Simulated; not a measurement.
## PdPtW in the AlB2 type: electron–phonon coupling and resistivity

Question: is the lattice of PdPtW in the AlB2 type stable, and if so, what are its coupling constant and resistivity?

Calculated with an electronic-structure code; DFT PBE, scalar-relativistic, plane waves, PAW; PAW set soft_1.

The structure was built from a prototype and need not be the compound's stable phase.

## (1) The structure

The structure is hexagonal, space group P-6m2 (No. 187). The conventional cell has a = 3.686 Å, b = 3.686 Å, c = 3.871 Å, α = 90.00°, β = 90.00°, γ = 120.00°. W has 6 Pd at 2.88 Å and 6 Pt at 2.88 Å nearest. Nearest to Pd lie 3 Pt at 2.13 Å and 6 W at 2.88 Å. Nearest to Pt lie 3 Pd at 2.13 Å and 6 W at 2.88 Å. Farther neighbours are not listed.

Coordinates:

```cif
data_structure
_symmetry_space_group_name_H-M 'P 1'
_symmetry_Int_Tables_number 1
_cell_length_a 3.6864
_cell_length_b 3.6864
_cell_length_c 3.8707
_cell_angle_alpha 90.000
_cell_angle_beta 90.000
_cell_angle_gamma 120.000
_cell_volume 45.55
loop_
_atom_site_label
_atom_site_type_symbol
_atom_site_fract_x
_atom_site_fract_y
_atom_site_fract_z
_atom_site_occupancy
W1 W 0.00000 0.00000 0.00000 1
Pd2 Pd 0.33333 0.66667 0.50000 1
Pt3 Pt 0.66667 0.33333 0.50000 1
```

## (2) Rough relaxation

The start is far from rest, so a relaxation with loose thresholds does the first part.

Input file input.yaml:

```yaml
crystal:
  lattice:
    - [3.68635, 0.0, 0.0]
    - [-1.84318, 3.19247, 0.0]
    - [0.0, 0.0, 3.87067]
  atoms:
    - { symbol: W, position: [0.0, 0.0, 0.0] }
    - { symbol: Pd, position: [0.33333333, 0.66666667, 0.5] }
    - { symbol: Pt, position: [0.66666667, 0.33333333, 0.5] }
kpoints:
  mp_grid: { grid: [6, 6, 6] }
hamiltonian:
  xc: pbe
  pseudopotentials: { kind: paw, paw: { folder: soft_1 } }
scf:
  occupations: { method: gaussian, width: 0.1 }
output:
  forces: true
  stress: true
  eigenvalues: true
relax:
  adjacent_minimum: "off"
  f_tol: 0.05
  max_steps: 80
  cell: { stress_tol: 0.5 }
```

The run is started by

```
> dft run input.yaml --threads 4 --pin off --max-ram 12288MiB --backend cpu --events-out ev --progress --plain --runs-dir out
```

Numbers of over 12 decimals in the logs are rounded to 6 here.

Log:

```text
The last accepted step is kept in <dir> (removed where the run ends without a failure and the disk answers)
Engine: dft, aarch64-unknown-linux-gnu
Pseudopotentials: kind: paw
Pseudopotential: W, paw, valence charge 14, recommended cutoff 420 eV (normal), soft_1/W.paw
Pseudopotential: Pd, paw, valence charge 18, recommended cutoff 420 eV (normal), soft_1/Pd.paw
Pseudopotential: Pt, paw, valence charge 18, recommended cutoff 420 eV (normal), soft_1/Pt.paw
Functional definition: PBE
  parameter kappa = 0.804
  parameter beta = 0.066725
  exchange = pbe_x(kappa = kappa, mu = beta*pi^2/3)
  correlation = pbe_c(beta = beta)
Crystal: 3 atoms, lattice volume = 45.552 Å³
Basis set: ecut = 420 eV, 877 PW (Γ), exchange–correlation on 50×50×54 points (8 copies of the dense FFT grid, shifted against one another)
Bands: 30, of which v1, the nominal top of the filled ones, is band 25 counted from 1 (24 counted from 0)
Symmetry: 12 space group operations
Space group: P-6m2 (ITA 187), of the structure as read, at distance tolerance 3.6e-5 Å
k-points: 28 of 216 (time reversal used)
Non-local potential: W, projectors of the file, l = 0: 3, l = 1: 2, l = 2: 2, l = 3: 1
Non-local potential: Pd, projectors of the file, l = 0: 2, l = 1: 2, l = 2: 2, l = 3: 1
Non-local potential: Pt, projectors of the file, l = 0: 3, l = 1: 2, l = 2: 2, l = 3: 1
PAW form: soft (Blöchl's): semilocal exchange-correlation on the pseudo side does not see the compensation charge
PAW one-centre angular grid: W, 590 points (default); XC on 64 Gauss nodes
PAW one-centre angular grid: Pd, 590 points (default); XC on 64 Gauss nodes
PAW one-centre angular grid: Pt, 590 points (default); XC on 64 Gauss nodes
Initial density: superposition of atomic densities (chi_scale 0.1, normalization cell, long waves kept (reshape's long-wave potential 0.00 eV rms))
Initial wavefunctions: pseudopotential atomic-orbital guess
Functional: x = pbe(κ = 0.804, μ = 0.219515), c = pbe(β = 0.066725)
SCF iter   1: F=—  HF=-29879.200875 eV  |F-HF|=—  |Δ(HF+E_count)|=         —  Δρ=1.94e-1  dr2=2.86e1  ethr=3.10e-3  ⟨swp⟩=4.5  Hψ=2800  notcnv=0
preconditioner: auto → Kerker (q_TF=auto, 2.771 Å⁻¹)  [metal: Δε(μ)=0.033 eV  Ē_g=6.519 eV  σ=0.100 eV  W_gap=0.18  n_scr=20 (ndim 8)  ℏωp=28.1 eV  f_vac=0.000  D(μ)=5.95/eV (n_scr^D=82)]
SCF iter   2: F=—  HF=-29876.982431 eV  |F-HF|=—  |Δ(HF+E_count)|=    2.22e0  Δρ=9.32e-2  dr2=7.17e0  ethr=3.10e-3  ⟨swp⟩=2.1  Hψ=1545  notcnv=0  defer=3
SCF iter   3: F=—  HF=-29876.096756 eV  |F-HF|=—  |Δ(HF+E_count)|=   8.86e-1  Δρ=2.84e-2  dr2=8.96e-1  ethr=3.10e-3  ⟨swp⟩=2.1  Hψ=1329  notcnv=0  defer=3
SCF iter   4: F=—  HF=-29875.984301 eV  |F-HF|=—  |Δ(HF+E_count)|=   1.12e-1  Δρ=9.55e-3  dr2=9.20e-2  ethr=1.79e-3  ⟨swp⟩=1.5  Hψ=1079  notcnv=0  defer=3
SCF iter   5: F=—  HF=-29875.969590 eV  |F-HF|=—  |Δ(HF+E_count)|=   1.47e-2  Δρ=1.36e-3  dr2=1.12e-3  ethr=1.84e-4  ⟨swp⟩=1.7  Hψ=869  notcnv=0  defer=4
SCF iter   6: F=—  HF=-29875.969628 eV  |F-HF|=—  |Δ(HF+E_count)|=   3.79e-5  Δρ=3.50e-4  dr2=4.61e-5  ethr=2.23e-6  ⟨swp⟩=2.0  Hψ=1167  notcnv=0  defer=4
SCF iter   7: F=—  HF=-29875.969608 eV  |F-HF|=—  |Δ(HF+E_count)|=   1.96e-5  Δρ=9.25e-5  dr2=5.62e-6  ethr=9.22e-8  ⟨swp⟩=2.4  Hψ=1431  notcnv=0  defer=4
SCF iter   8: F=—  HF=-29875.969607 eV  |F-HF|=—  |Δ(HF+E_count)|=   1.23e-6  Δρ=2.21e-5  dr2=2.74e-7  ethr=1.12e-8  ⟨swp⟩=2.1  Hψ=1106  notcnv=0  defer=4
SCF iter   9: F=-29875.969607 eV  HF=-29875.969607 eV  |F-HF|=2.97e-8  |Δ(HF+E_count)|=   1.92e-8  Δρ=6.95e-6  dr2=3.90e-8  ethr=2.00e-10  ⟨swp⟩=5.1  Hψ=2945  notcnv=0
SCF 1 converged in 9 iterations: F = -29875.969607 eV  dr2 = 3.90e-8
  greatest PAW one-centre occupation: 1.000 electrons in one spin orbital (limit 2), on the Pt atom at site 2 (counted from 0), in its partial waves of l = 0
relax step   1: F+E_penalty+E_count = -29875.96960719 eV  Δ(F+E_penalty+E_count) = +0.000e0 eV  max|allowed force component| = 3.493e-16 eV/Å  Δτ_max = 0.0000 Å  P = +76.310 GPa  Ω = 45.552 Å³  (9 SCF iters, dr2 threshold 1.00e-7 eV, accepted)
Crystal: 3 atoms, lattice volume = 49.919 Å³
Basis set: ecut = 420 eV, 997 PW (Γ), exchange–correlation on 50×50×54 points (8 copies of the dense FFT grid, shifted against one another)
Initial density: handed on by an earlier stage of this run
Initial wavefunctions: those handed on with the density
iter 1 solved again at ethr=7.76e-4 eV; its pass at ethr=3.10e-3 eV (dr2=3.88e-1 eV) is discarded
SCF iter   1: F=—  HF=-29878.414566 eV  |F-HF|=—  |Δ(HF+E_count)|=         —  Δρ=1.85e-2  dr2=3.92e-1  ethr=7.76e-4  ⟨swp⟩=1.0  Hψ=4370  notcnv=0
preconditioner: auto → Kerker (q_TF=auto, 2.729 Å⁻¹)  [metal: Δε(μ)=0.012 eV  Ē_g=6.187 eV  σ=0.100 eV  W_gap=0.07  n_scr=20 (ndim 8)  ℏωp=26.8 eV  f_vac=0.000  D(μ)=7.05/eV (n_scr^D=108)]
SCF iter   2: F=—  HF=-29878.382333 eV  |F-HF|=—  |Δ(HF+E_count)|=   3.22e-2  Δρ=1.02e-2  dr2=1.27e-1  ethr=7.76e-4  ⟨swp⟩=1.0  Hψ=840  notcnv=0
SCF iter   3: F=—  HF=-29878.364523 eV  |F-HF|=—  |Δ(HF+E_count)|=   1.78e-2  Δρ=1.63e-3  dr2=3.11e-3  ethr=2.53e-4  ⟨swp⟩=1.4  Hψ=866  notcnv=0
SCF iter   4: F=—  HF=-29878.364175 eV  |F-HF|=—  |Δ(HF+E_count)|=   3.48e-4  Δρ=5.23e-4  dr2=1.18e-4  ethr=6.22e-6  ⟨swp⟩=1.5  Hψ=1019  notcnv=0
SCF iter   5: F=—  HF=-29878.364128 eV  |F-HF|=—  |Δ(HF+E_count)|=   4.76e-5  Δρ=1.27e-4  dr2=1.06e-5  ethr=2.37e-7  ⟨swp⟩=2.3  Hψ=1311  notcnv=0
SCF iter   6: F=—  HF=-29878.364127 eV  |F-HF|=—  |Δ(HF+E_count)|=   9.85e-7  Δρ=3.71e-5  dr2=8.81e-7  ethr=2.11e-8  ⟨swp⟩=2.2  Hψ=1110  notcnv=0
SCF iter   7: F=-29878.364127 eV  HF=-29878.364127 eV  |F-HF|=1.85e-8  |Δ(HF+E_count)|=   1.04e-7  Δρ=8.97e-6  dr2=5.47e-8  ethr=6.00e-10  ⟨swp⟩=4.6  Hψ=2957  notcnv=0
SCF 2 converged in 7 iterations: F = -29878.364127 eV  dr2 = 5.47e-8
relax step   2: F+E_penalty+E_count = -29878.36412676 eV  Δ(F+E_penalty+E_count) = -2.395e0 eV  max|allowed force component| = 1.234e-16 eV/Å  Δτ_max = 0.0000 Å  P = +30.525 GPa  Ω = 49.919 Å³  energy of the carried Pulay correction = -2.812e-3 eV  (7 SCF iters, dr2 threshold 3.00e-7 eV, accepted)
Crystal: 3 atoms, lattice volume = 51.075 Å³
iter 1 solved again at ethr=1.45e-4 eV; its pass at ethr=3.10e-3 eV (dr2=7.25e-2 eV) is discarded
SCF iter   1: F=—  HF=-29879.781514 eV  |F-HF|=—  |Δ(HF+E_count)|=         —  Δρ=1.15e-2  dr2=7.21e-2  ethr=1.45e-4  ⟨swp⟩=1.0  Hψ=4284  notcnv=0
preconditioner: auto → Kerker (q_TF=auto, 2.719 Å⁻¹)  [metal: Δε(μ)=0.032 eV  Ē_g=5.769 eV  σ=0.100 eV  W_gap=0.18  n_scr=20 (ndim 8)  ℏωp=26.5 eV  f_vac=0.000  D(μ)=5.37/eV (n_scr^D=70)]
[...]
relax step   5: F+E_penalty+E_count = -29881.58228520 eV  Δ(F+E_penalty+E_count) = -8.399e-1 eV  max|allowed force component| = 2.467e-17 eV/Å  Δτ_max = 0.0000 Å  P = +0.556 GPa  Ω = 49.949 Å³  energy of the carried Pulay correction = -3.676e-3 eV  (6 SCF iters, dr2 threshold 3.00e-7 eV, accepted)
relax step   6: F+E_penalty+E_count = -29882.34247082 eV  Δ(F+E_penalty+E_count) = -7.602e-1 eV  max|allowed force component| = 4.240e-17 eV/Å  Δτ_max = 0.0000 Å  P = -0.242 GPa  Ω = 48.471 Å³  energy of the carried Pulay correction = -3.035e-3 eV  (6 SCF iters, dr2 threshold 3.00e-7 eV, accepted)
relax step   7: F+E_penalty+E_count = -29883.04673806 eV  Δ(F+E_penalty+E_count) = -7.043e-1 eV  max|allowed force component| = 3.855e-17 eV/Å  Δτ_max = 0.0000 Å  P = +0.935 GPa  Ω = 46.767 Å³  energy of the carried Pulay correction = -2.214e-3 eV  (7 SCF iters, dr2 threshold 3.00e-7 eV, accepted)
relax step   8: F+E_penalty+E_count = -29883.55855556 eV  Δ(F+E_penalty+E_count) = -5.118e-1 eV  max|allowed force component| = 5.320e-17 eV/Å  Δτ_max = 0.0000 Å  P = +5.759 GPa  Ω = 45.004 Å³  energy of the carried Pulay correction = -1.317e-3 eV  (6 SCF iters, dr2 threshold 3.00e-7 eV, accepted)
relax step   9: F+E_penalty+E_count = -29883.61917094 eV  Δ(F+E_penalty+E_count) = -6.062e-2 eV  max|allowed force component| = 1.542e-17 eV/Å  Δτ_max = 0.0000 Å  P = -0.677 GPa  Ω = 45.776 Å³  energy of the carried Pulay correction = -1.884e-3 eV  (6 SCF iters, dr2 threshold 3.00e-7 eV, accepted)
relax step  10: F+E_penalty+E_count = -29883.62477121 eV  Δ(F+E_penalty+E_count) = -5.600e-3 eV  max|allowed force component| = 4.318e-17 eV/Å  Δτ_max = 0.0000 Å  P = -0.627 GPa  Ω = 45.720 Å³  energy of the carried Pulay correction = -1.871e-3 eV  (6 SCF iters, dr2 threshold 3.00e-7 eV, accepted)
relax step  11: F+E_penalty+E_count = -29883.62529634 eV  Δ(F+E_penalty+E_count) = -5.251e-4 eV  max|allowed force component| = 6.553e-17 eV/Å  Δτ_max = 0.0000 Å  P = +0.035 GPa  Ω = 45.611 Å³  energy of the carried Pulay correction = -1.807e-3 eV  (6 SCF iters, dr2 threshold 3.00e-7 eV, accepted)
relax step  12: F+E_penalty+E_count = -29883.74170598 eV  Δ(F+E_penalty+E_count) = -1.164e-1 eV  max|allowed force component| = 7.401e-17 eV/Å  Δτ_max = 0.0000 Å  P = +4.109 GPa  Ω = 45.611 Å³  stress off target by 6.01e0 GPa  SCF on the basis re-selected at this cell (its energy is not comparable with the rows above)  (6 SCF iters)
relax step  13: F+E_penalty+E_count = -29883.75535049 eV  Δ(F+E_penalty+E_count) = -1.364e-2 eV  max|allowed force component| = 5.551e-17 eV/Å  Δτ_max = 0.0000 Å  P = +0.796 GPa  Ω = 46.171 Å³  energy of the carried Pulay correction = -2.901e-4 eV  (6 SCF iters, dr2 threshold 3.00e-7 eV, accepted)
relax step  14: F+E_penalty+E_count = -29883.75583518 eV  Δ(F+E_penalty+E_count) = -4.847e-4 eV  max|allowed force component| = 5.705e-17 eV/Å  Δτ_max = 0.0000 Å  P = +0.037 GPa  Ω = 46.306 Å³  energy of the carried Pulay correction = -3.619e-4 eV  (6 SCF iters, dr2 threshold 3.00e-7 eV, accepted)
iter 1 solved again at ethr=1.53e-8 eV; its pass at ethr=3.10e-3 eV (dr2=7.64e-6 eV) is discarded
SCF iter   1: F=—  HF=-29883.756088 eV  |F-HF|=—  |Δ(HF+E_count)|=         —  Δρ=3.78e-4  dr2=1.51e-6  ethr=1.53e-8  ⟨swp⟩=3.0  Hψ=5026  notcnv=0
preconditioner: auto → none  [metal: Δε(μ)=0.044 eV  Ē_g=6.271 eV  σ=0.100 eV  W_gap=0.24  n_scr=8 (ndim 8)  ℏωp=27.8 eV  f_vac=0.000  D(μ)=2.88/eV (n_scr^D=32)]
SCF iter   2: F=—  HF=-29883.756132 eV  |F-HF|=—  |Δ(HF+E_count)|=   4.45e-5  Δρ=1.89e-4  dr2=3.68e-7  ethr=3.02e-9  ⟨swp⟩=1.0  Hψ=840  notcnv=0
SCF iter   3: F=—  HF=-29883.756168 eV  |F-HF|=—  |Δ(HF+E_count)|=   3.54e-5  Δρ=4.99e-6  dr2=5.91e-9  ethr=7.35e-10  ⟨swp⟩=1.0  Hψ=840  notcnv=0
iter 4 did not close the SCF: its close was put off for the readings that it lacked (scf_convergence_deferred on its scf_iter line)
SCF iter   4: F=-29883.756168 eV  HF=-29883.756168 eV  |F-HF|=2.47e-10  |Δ(HF+E_count)|=   1.02e-8  Δρ=8.09e-7  dr2=7.87e-11  ethr=1.18e-11  ⟨swp⟩=2.0  Hψ=1359  notcnv=0
iter 5 did not close the SCF: its close was put off for the readings that it lacked (scf_convergence_deferred on its scf_iter line)
SCF iter   5: F=-29883.756168 eV  HF=-29883.756168 eV  |F-HF|=1.46e-11  |Δ(HF+E_count)|=  2.69e-10  Δρ=1.22e-7  dr2=4.46e-12  ethr=1.00e-12  ⟨swp⟩=1.0  Hψ=840  notcnv=0
SCF iter   6: F=-29883.756168 eV  HF=-29883.756168 eV  |F-HF|=7.28e-12  |Δ(HF+E_count)|=  1.46e-11  Δρ=1.79e-8  dr2=6.62e-14  ethr=1.00e-12  ⟨swp⟩=1.0  Hψ=1792  notcnv=0
SCF 15 converged in 6 iterations: F = -29883.756168 eV  dr2 = 6.62e-14
relax step  15: F+E_penalty+E_count = -29883.75616783 eV  Δ(F+E_penalty+E_count) = -3.326e-4 eV  max|allowed force component| = 3.238e-17 eV/Å  Δτ_max = 0.0000 Å  P = +0.027 GPa  Ω = 46.306 Å³  stress off target by 3.85e-2 GPa  SCF on the basis re-selected at this cell (its energy is not comparable with the rows above)  (6 SCF iters)
basis re-selected at this cell: Δ(F+E_penalty+E_count) = -3.326e-4 eV, ΔP = -0.011 GPa vs the last step (what re-selecting the basis moved, of the pressure what is left beyond the Pulay correction that the steps carried, after the strain that the cell walked since its last selection, with what the two solves' SCF thresholds leave and, on support functions, any second-order correction that the steps lacked; it is no m [...]
SCF converged after 6 iterations
Free energy (F): -29883.756168 eV
Harris-Foulkes:  -29883.756168 eV  (|F-HF|=7.28e-12)
Internal energy: -29883.741749 eV  (E = F + TS)
E sigma→0 (E₀):  -29883.748958 eV
Entropy (-TS):   -0.014419 eV (-4.806 meV/atom)
Fermi energy:    21.414194 eV
--- Per-component energies (eV) ---
  E_band       = -372.933476
  E_kinetic    = 1462.867307
  E_local      = -4001.396485  (includes V_loc(G=0)·N_el)
  E_nonlocal   = 547.086109
  E_hartree    = 1600.531208
  E_xc         = -638.539845
  E_vxc        = -678.072181  (∫ρ·V_xc dr)
  E_paw        = -21870.978524  (= ΣΔE_a)
  E_vpaw       = -904.482106  (= ΣTr[D̂ρ^β])
  E_aug_tail   = 0.001452  (compensation charges beyond the density's cutoff)
  E_ewald      = -6983.312970
  E_smearing   = -0.014419  (= −TS)
  E_closure    = 0.000000  (closes the sum)
  Σ components = -29883.756168   (vs F -29883.756168, Δ=0.00e0)
--- Forces (eV/Å), atoms counted from 1 ---
  atom   1  W     -0.00000000    -0.00000000     0.00000000
  atom   2  Pd     0.00000000     0.00000000     0.00000000
  atom   3  Pt    -0.00000000     0.00000000     0.00000000
  max |Σ_I F_I| component: 1.39e-17 eV/Å
--- Stress (GPa, compression-positive) ---
        0.038550      -0.000000       0.000000
       -0.000000       0.038550       0.000000
        0.000000       0.000000       0.002782
  P = ⅓ Tr σ = 0.0266 GPa (0.266 kbar)
--- Band table (eV; the first three rows and the last of 28) ---
  k-point 0: bands = [... 21 lower, 19.3556, 19.8886, 19.8886, 20.3336, 20.3336, 24.7050, 24.7050, 27.9063, ... 1 higher]
  k-point 1: bands = [... 21 lower, 19.7910, 19.7910, 20.1304, 21.4157, 21.4157, 23.8850, 23.8850, 27.9270, ... 1 higher]
  k-point 2: bands = [... 21 lower, 18.9401, 20.5008, 22.9584, 22.9584, 23.1034, 23.1433, 23.1433, 27.6408, ... 1 higher]
  k-point 27: bands = [... 21 lower, 20.9845, 21.1072, 21.2746, 22.1511, 22.7973, 23.8310, 24.5810, 26.5269, ... 1 higher]
--- Relaxed structure (13 steps of the walk, 13 accepted, 2 SCFs on fresh bases) ---
  F+E_penalty+E_count = -29883.75616783 eV   max|allowed force component| = 3.238e-17 eV/Å   (the final SCF, on the basis selected at the relaxed cell)
  cell:  # Å, volume = 46.3063 Å³
    - [4.471661, 3.501723961418653e-6, 0.0]
    - [-2.235834, 3.872571, 0.0]
    - [0.0, 0.0, 2.674063]
  atoms:
    - { symbol: W, position: [0, 0, 0.0] }
    - { symbol: Pd, position: [0.333333, 0.666667, 0.5] }
    - { symbol: Pt, position: [0.666667, 0.333333, 0.5] }
```

It took 17 s on 4 threads of Arm Neoverse V1, shared host; peak memory 0.39 GiB.

Step by step:

| step | energy less that of the first step (eV) | largest force component (eV/Å) | pressure (GPa) | volume (Å³) |
| --- | --- | --- | --- | --- |
| 1 | 0.0000 | 0.0000 | 76.31 | 45.55 |
| 2 | -2.3945 | 0.0000 | 30.53 | 49.92 |
| 3 | -3.8020 | 0.0000 | 12.72 | 51.08 |
| 4 | -4.7728 | 0.0000 | 4.60 | 50.90 |
| 5 | -5.6127 | 0.0000 | 0.56 | 49.95 |
| 6 | -6.3729 | 0.0000 | -0.24 | 48.47 |
| 7 | -7.0771 | 0.0000 | 0.94 | 46.77 |
| 8 | -7.5889 | 0.0000 | 5.76 | 45.00 |
| 9 | -7.6496 | 0.0000 | -0.68 | 45.78 |
| 10 | -7.6552 | 0.0000 | -0.63 | 45.72 |
| 11 | -7.6557 | 0.0000 | 0.04 | 45.61 |
| 12* | -7.7721 | 0.0000 | 4.11 | 45.61 |
| 13 | -7.7857 | 0.0000 | 0.80 | 46.17 |
| 14 | -7.7862 | 0.0000 | 0.04 | 46.31 |
| 15* | -7.7866 | 0.0000 | 0.03 | 46.31 |

Relaxation steps marked * repeat the geometry before them on a plane-wave basis chosen anew for their cell, so energy and pressure can jump there.

Forces are held to the 12 operations that the run works with; a distortion that breaks them can't arise in this run.

| cell as run | before | after | change |
| --- | --- | --- | --- |
| a (Å) | 3.686 | 4.472 | +21.3 % |
| b (Å) | 3.686 | 4.472 | +21.3 % |
| c (Å) | 3.871 | 2.674 | -30.9 % |
| volume (Å³/atom) | 15.18 | 15.44 | +1.7 % |

Final coordinates:

```xyz
3
Lattice="4.4717 0.0000 0.0000 -2.2358 3.8726 0.0000 0.0000 0.0000 2.6741" Properties=species:S:1:pos:R:3 pbc="T T T"
W     0.0000    0.0000    0.0000
Pd    0.0000    2.5817    1.3370
Pt    2.2358    1.2909    1.3370
```

This step gave:

- pressure: 0.02663 GPa
- volume per atom: 15.44 Å³/atom
- metallic on mesh: yes
- gap on the k-mesh: 0 eV

The largest force is now zero by symmetry and the largest stress component 0.039 GPa.

## (3) Relaxation

The structure is brought to rest under this functional.

input.yaml, the sections that differ from step 2:

```yaml
crystal:
  lattice:
    - [4.471661402, 3.5017e-06, 0.0]
    - [-2.2358337336, 3.8725706204, 0.0]
    - [0.0, 0.0, 2.6740625043]
  atoms:
    - { symbol: W, position: [0.0, 0.0, 0.0] }
    - { symbol: Pd, position: [0.3333333333, 0.6666666667, 0.5] }
    - { symbol: Pt, position: [0.6666666667, 0.3333333333, 0.5] }
kpoints:
  mp_grid: { grid: [9, 9, 12] }
relax:
  adjacent_minimum: "off"
  f_tol: 0.005
  max_steps: 80
  cell: { stress_tol: 0.05 }
# hamiltonian, scf, output: as in step 2
```

Log:

```text
[the first part of the log is left out]
  E_vxc        = -677.899434  (∫ρ·V_xc dr)
  E_paw        = -21870.936200  (= ΣΔE_a)
  E_vpaw       = -904.404844  (= ΣTr[D̂ρ^β])
  E_aug_tail   = 0.001465  (compensation charges beyond the density's cutoff)
  E_ewald      = -6979.490447
  E_smearing   = -0.009401  (= −TS)
  E_closure    = 0.000000  (closes the sum)
  Σ components = -29883.682150   (vs F -29883.682150, Δ=0.00e0)
[...]
--- Stress (GPa, compression-positive) ---
       -0.047936      -0.000000      -0.000000
       -0.000000      -0.047936      -0.000000
       -0.000000      -0.000000      -0.040025
  P = ⅓ Tr σ = -0.0453 GPa (-0.453 kbar)
--- Band table (eV; the first three rows and the last of 84) ---
[...]
--- Relaxed structure (4 steps of the walk, 3 accepted, 1 SCFs on fresh bases) ---
[...]
cell:  # Å, volume = 46.3776 Å³
    - [4.464492, 3.4961082240016873e-6, 0]
    - [-2.232249, 3.866362, 2.261348109158904e-19]
    - [0, 1.5614915209115137e-19, 2.686789]
  atoms:
    - { symbol: W, position: [0, 0, 0] }
    - { symbol: Pd, position: [0.333333, 0.666667, 0.500000] }
    - { symbol: Pt, position: [0.666667, 0.333333, 0.500000] }
```

Wall time 17 s (4 threads); peak memory 0.48 GiB.

Step by step:

| step | energy less that of the first step (eV) | largest force component (eV/Å) | pressure (GPa) | volume (Å³) |
| --- | --- | --- | --- | --- |
| 1 | 0.0000 | 0.0000 | 0.38 | 46.31 |
| 2 | 0.0006 | 0.0000 | -0.64 | 46.49 |
| 3 | -0.0019 | 0.0000 | 0.06 | 46.36 |
| 4 | -0.0019 | 0.0000 | -0.04 | 46.38 |
| 5 | -0.0019 | 0.0000 | -0.05 | 46.38 |

The log counts 1 steps on a newly chosen plane-wave basis, not all of them marked here; energy and pressure can jump at such steps. Relaxation step 2 was tried and not accepted.

| conventional cell, symmetrised | before | after | change |
| --- | --- | --- | --- |
| a (Å) | 4.472 | 4.464 | -0.2 % |
| b (Å) | 4.472 | 4.464 | -0.2 % |
| c (Å) | 2.674 | 2.687 | +0.5 % |
| volume (Å³/atom) | 15.44 | 15.46 | +0.2 % |

Final coordinates:

```
W Pd Pt
1.0
     4.46449    0.00000    0.00000
    -2.23225    3.86636    0.00000
     0.00000    0.00000    2.68679
W Pd Pt
1 1 1
Direct
  0.00000 0.00000 0.00000
  0.33333 0.66667 0.50000
  0.66667 0.33333 0.50000
```

This step gave:

```
pressure        : -0.04530 GPa
volume per atom : 15.46 Å³/atom
```

The largest force is now zero by symmetry and the largest stress component 0.048 GPa.

[end of part 1 of 4]

[Logs are printed without paths, hosts, clocks, repeated set-up lines and the standing remarks that a program may print on its own settings, such as how far it seeks lower states.]

[Hosts, paths, dates, database ids (printed as entryN), source tags and the programs' standing remarks are cut or masked in the printed files.]
